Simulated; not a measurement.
# WSi2N4/WSi2N4 (MoSi2N4 type bilayer): band edges against the vacuum level, part 2 of 2

Wanted: ionisation potential and electron affinity of WSi2N4/WSi2N4 (MoSi2N4 type bilayer) from density functionals and G0W0.

Density functionals and G0W0, plane waves, PAW, Coulomb interaction cut off across the vacuum. Known limits of the many-body steps: not at the basis limit; coarse mesh for a sheet; no spin-orbit coupling.

So far. Step 2 (PBEsol, 9×9×1 mesh): The gap is indirect, with the least direct gap 0.57 eV higher. Step 3 (HSE06, 9×9×1 mesh): The gap stands +0.75 eV against PBEsol, and the conduction bottom moves to (0.333, 0.333, 0.000).

**4. G0W0@PBEsol, 286 bands, 9×9×1 mesh**

G0W0 replaces the xc potential by the self-energy, built once from these orbitals. Only a window of levels is corrected, while the sums run over the empty bands that the input names. This step takes PAW set soft_1 files.

This step: G0W0 on PBEsol, plane waves, PAW; PAW set soft_1.

Contents of input.yaml:

```yaml
crystal:
  lattice:
    - [2.8825925047, 0.0, 0.0]
    - [-1.4412962523, 2.4963983378, 0.0]
    - [0.0, 0.0, 56.9]
  atoms:
    - { symbol: W, position: [0.0, 0.0, 0.4133203399] }
    - { symbol: "N", position: [0.3333333333, 0.6666666667, 0.4351404233] }
    - { symbol: "N", position: [0.3333333333, 0.6666666667, 0.3914787522] }
    - { symbol: Si, position: [0.3333333333, 0.6666666667, 0.4656037339] }
    - { symbol: Si, position: [0.3333333333, 0.6666666667, 0.3609861213] }
    - { symbol: "N", position: [0.6666666667, 0.3333333333, 0.4744589381] }
    - { symbol: "N", position: [0.6666666667, 0.3333333333, 0.352058323] }
    - { symbol: W, position: [0.6666666667, 0.3333333333, 0.5866796601] }
    - { symbol: "N", position: [0.3333333333, 0.6666666667, 0.6085212478] }
    - { symbol: "N", position: [0.3333333333, 0.6666666667, 0.5648595767] }
    - { symbol: Si, position: [0.3333333333, 0.6666666667, 0.6390138787] }
    - { symbol: Si, position: [0.3333333333, 0.6666666667, 0.5343962661] }
    - { symbol: "N", position: [0.0, 0.0, 0.647941677] }
    - { symbol: "N", position: [0.0, 0.0, 0.5255410619] }
  periodic: [true, true, false]
kpoints:
  mp_grid: { grid: [9, 9, 1] }
hamiltonian:
  xc: pbesol
  pseudopotentials: { kind: paw, paw: { folder: soft_1 }, xc_functional: pbe }
scf:
  occupations: { method: fixed }
gw:
  n_empty_bands: 244
  ecut_chi: 41
  qp_bands: [v4, c4]
  qp_kpoints: band_edges
  screening: { model: contour_deformation }
```

Launch:

```console
$ dft run input.yaml --threads 3 --pin off --max-ram 92160MiB --backend cuda --events-out ev --progress --plain --runs-dir out --devices 1 --max-vram 13GiB
```

Numbers of over 12 decimals in the logs are rounded to 6 here.

Log:

```text
GPUs: using 1 of 1 available (devices: 1).
[...]
GPU FFT provider: cuFFT
GPU libraries: cuBLAS 13.8.2, cuFFT 12.4.0, cuSOLVER 12.3.4
Crystal: 14 atoms, lattice volume = 409.458 Å³
Basis set: ecut = 420 eV, 7991 PW (Γ)
Bands: 56, of which v1, the nominal top of the filled ones, is band 42 counted from 1 (41 counted from 0)
Symmetry: 12 space group operations
[...]
k-points: 12 of 81
[...]
0    46     -2.2182   -15.1972    -3.4396   -19.9944  0.7830    -0.8271    -0.8605  root
[...]
11    43     -3.0888   -16.7209    -2.9502   -20.9096  0.7907    -1.8288    -1.8502  root
    11    44     -3.0888   -16.7209    -2.9502   -20.9096  0.7907    -1.8288    -1.8502  root
    11    45     -0.5250   -13.4986    -4.5775   -19.3261  0.7771     0.7660     0.7251  root
    11    46     -0.3328   -15.4149    -4.6883   -21.4194  0.7637     1.0377     0.9833  root
[key lines of the parts left out:]
SCF converged after 11 iterations
Free energy (F): -26044.110573 eV
Fermi energy:    -5.118142 eV
```

Elapsed: 93 s, on 1 × NVIDIA H100 80GB HBM3 (shared by 6 runs) with 3 threads of AMD EPYC 7R13 (Zen 3), shared host; peak memory 1.9 GiB.

This step gave:

```yaml
bands_summed: 286
plane_waves_in_the_screening_matrix: 293
g0w0_gap_on_the_mesh: 2.708 eV
k_of_the_valence_top: 0, 0, 0
k_of_the_conduction_bottom: 0, 0.4444, 0
starting_gap_on_the_mesh: 2.000 eV
least_direct_g0w0_gap_on_the_computed_points: 3.262 eV
```

The gap on the mesh goes from 2.00 eV to 2.71 eV, a correction of +0.71 eV. Between the two edge states, bare exchange in place of the xc potential would open the gap by 6.09 eV, and correlation takes back 5.38 eV. The start differs from the 1.88 eV found before because this mesh misses an edge.

**5. G0W0@PBEsol, 645 bands, 9×9×1 mesh**

Bands and screening cutoff are moved together, since each hides the error of the other.

input.yaml: that of step 4 with these lines changed.

```diff
@@ -28,5 +28,6 @@
   occupations: { method: fixed }
+  convergence: { dr2_threshold: 1.0e-10 }
 gw:
-  n_empty_bands: 244
-  ecut_chi: 41
+  n_empty_bands: 603
+  ecut_chi: 75.0
   qp_bands: [v4, c4]
```

Log:

```text
GPUs: using 1 of 1 available (devices: 1).
[...]
GPU FFT provider: cuFFT
GPU libraries: cuBLAS 13.8.2, cuFFT 12.4.0, cuSOLVER 12.3.4
Crystal: 14 atoms, lattice volume = 409.458 Å³
Basis set: ecut = 420 eV, 7991 PW (Γ)
Bands: 56, of which v1, the nominal top of the filled ones, is band 42 counted from 1 (41 counted from 0)
Symmetry: 12 space group operations
[...]
k-points: 12 of 81
[...]
0    46     -2.2178   -15.1972    -3.7976   -19.9944  0.7750    -1.2023    -1.2183  root
[...]
11    43     -3.0884   -16.7209    -3.3233   -20.9096  0.7833    -2.2137    -2.2230  root
    11    44     -3.0884   -16.7209    -3.3233   -20.9096  0.7833    -2.2137    -2.2230  root
    11    45     -0.5246   -13.4988    -4.8853   -19.3263  0.7714     0.4392     0.4177  root
    11    46     -0.3325   -15.4149    -5.0203   -21.4194  0.7575     0.6804     0.6517  root
[key lines of the parts left out:]
SCF converged after 14 iterations
Free energy (F): -26044.110573 eV
Fermi energy:    -5.117776 eV
```

Run time: 1.8 min. Hardware: 1 × NVIDIA H100 80GB HBM3 (shared by 6 runs) with 3 threads; peak memory 3.1 GiB.

Numbers from this step:

| Quantity | Value |
| --- | --- |
| bands summed | 645 |
| plane waves in the screening matrix | 573 |
| G0W0 gap on the mesh | 2.811 eV |
| k of the valence top | 0, 0, 0 |
| k of the conduction bottom | 0, 0.4444, 0 |
| starting gap on the mesh | 2.000 eV |
| least direct G0W0 gap on the computed points | 3.246 eV |

Against the run with 9×9×1 mesh, 244 empty bands, screening to 41 eV, PAW set soft_1 files, the gap moves by +0.10 eV.

**6. Edges on one scale**

Energies in eV below the vacuum level of the top face. Times are wall times on 1 × NVIDIA H100 80GB HBM3 (shared by 6 runs) with 3 threads of AMD EPYC 7R13 (Zen 3), shared host, good to a factor of about two.

| level | mesh | ionisation potential | electron affinity | difference | time |
| --- | --- | --- | --- | --- | --- |
| PBEsol | 9×9×1 | 5.12 | 3.24 | 1.88 | 11 s |
| HSE06 | 9×9×1 | 5.54 | 2.91 | 2.63 | 74 s |
| G0W0@PBEsol, 286 bands | 9×9×1 | 4.74 | 2.04 | 2.71 | 93 s |
| G0W0@PBEsol, 645 bands | 9×9×1 | 5.07 | 2.26 | 2.81 | 1.8 min |

**7. What came out**

```yaml
pbesol: IP 5.12 eV, EA 3.24 eV
hse06: IP 5.54 eV, EA 2.91 eV
g0w0_pbesol_645_bands_short_of_the_band_limit: IP 5.07 eV, EA 2.26 eV
estimated_g0w0_limit: IP 5.34 eV, EA 2.44 eV
known_limits: not at the basis limit; coarse mesh for a sheet; no spin-orbit coupling
```

What this shows: From 286 to 645 bands the ionisation potential grows by +0.33 eV while the gap changes by +0.10 eV. A line in one over the bands estimates limits of 5.34 eV and 2.44 eV. The 9×9×1 mesh misses a band edge: over a band path and the mesh of a run apart the PBEsol gap is 1.88 eV, so the G0W0 gap over the zone may lie about 0.12 eV below its value on the mesh. Absolute G0W0 levels, the valence edge above all, usually converge more slowly with bands than the gap, and all values hold for this one mesh. The mesh in the plane is coarse for a sheet; gap and any exciton binding can still move on denser ones. The many-body steps are scalar-relativistic: spin-orbit coupling is not in them.

[Paths, hosts, dates, memory and timing lines, banners, echoed tables and standing remarks are left out of the program output.]

[Logs are printed without paths, hosts, clocks, repeated set-up lines and the standing remarks that a program may print on its own settings, such as how far it seeks lower states.]

[Runs of the session that timed out or met a known fault of the program may be left out.]

[Cells called generated may have been cut or substituted from an entry of the Crystallography Open Database or the Materials Project.]

[Hosts, paths, dates, database ids (printed as entryN), source tags and the programs' standing remarks are cut or masked in the printed files.]
